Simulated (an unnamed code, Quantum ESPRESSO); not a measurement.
**PbS (001), rock salt: a film clamped to its substrate**

A thin film takes the in-plane lattice of its substrate and is free along the normal. How do the free axis and the stress follow the misfit? The strained cell has c along the film normal; unstrained it is a = 4.1739 Å, b = 4.1739 Å, c = 5.9028 Å, α = 90.00°, β = 90.00°, γ = 90.00°, with 4 atoms.

Calculated with the unnamed code, PBEsol, PAW files of the set soft_1, cutoff 600 eV, Fermi–Dirac smearing 0.02 eV, k-mesh 7×7×5, no spin polarisation, no spin-orbit coupling.

Relaxed positions at 0 %:

```csv
atom,x,y,z
Pb,0.0000,0.0000,0.0000
Pb,0.5000,0.5000,0.5000
S,0.0000,0.0000,0.5000
S,0.5000,0.5000,0.0000
```

| ε∥ (%) | a (Å) | c (Å) | ε⊥ (%) | σ (GPa, tension positive) |
| --- | --- | --- | --- | --- |
| −3 | 4.0487 | 5.9399 | 0.627 | −5.84 |
| −2 | 4.0904 | 5.9260 | 0.392 | −3.65 |
| 0 | 4.1739 | 5.8989 | −0.066 | −0.01 |
| 1 | 4.2157 | 5.8857 | −0.290 | 1.48 |
| 2 | 4.2574 | 5.8730 | −0.506 | 2.78 |
| 3 | 4.2992 | 5.8591 | −0.741 | 3.90 |

**Question.** A film of this kind shows the reflection with d = c/6 at 2θ = 102.827° (Cu Kα1, λ = 1.5406 Å). What are its in-plane strain and stress?

Least squares with y = y0 + y1 ε + y2 ε² (ε in %) gives ε⊥ = −0.063 + (−0.2269) ε + (0.0008) ε² and σ = −0.02 + (1.618) ε + (−0.106) ε² GPa. The linear terms put the ratio of free to applied strain at −0.227 and the biaxial modulus at 162 GPa.

Bragg's law gives c = 6λ/(2 sin θ) = 5.9127 Å, so ε⊥ = 0.168 %. Solving the quadratic for the root near zero gives ε∥ = −1.02 % and σ = −1.77 GPa. The run was made at −1 % and its stress is −1.71 GPa.

For a cubic crystal strained in (001), ε⊥/ε∥ = −R with R = 2C12/C11, the modulus is C11 + C12 − 2C12²/C11 = C11(1 + R/2 − R²/2), so C11 = 149 GPa and C12 = 17 GPa.

The negative ε² term means that the crystal stiffens in compression and softens in tension.

The same fit over all rows at other levels or in other programs gives the strain ratio = −0.226 with PBEsol (Quantum ESPRESSO, GBRV).

Wall times in the study that this comes from, which may hold more runs than are used here (PBEsol, PbS), on shared hosts:

| program | run | atoms | k-mesh | cutoff | hardware | runs | wall time |
| --- | --- | --- | --- | --- | --- | --- | --- |
| unnamed code | cell relaxation | 2 | 8×8×8 | 600 eV | 8 threads of Arm Neoverse V2 | 1 | 2.3 s |
| unnamed code | cell relaxation and bands | 4 | 7×7×5 | 600 eV | 8 threads of Arm Neoverse V2 | 7 | 4.5 to 5.6 s each |

[Logs are printed without paths, hosts, clocks, repeated set-up lines and the standing remarks that a program may print on its own settings, such as how far it seeks lower states.]

[This study's Quantum ESPRESSO runs used version 7.5.]
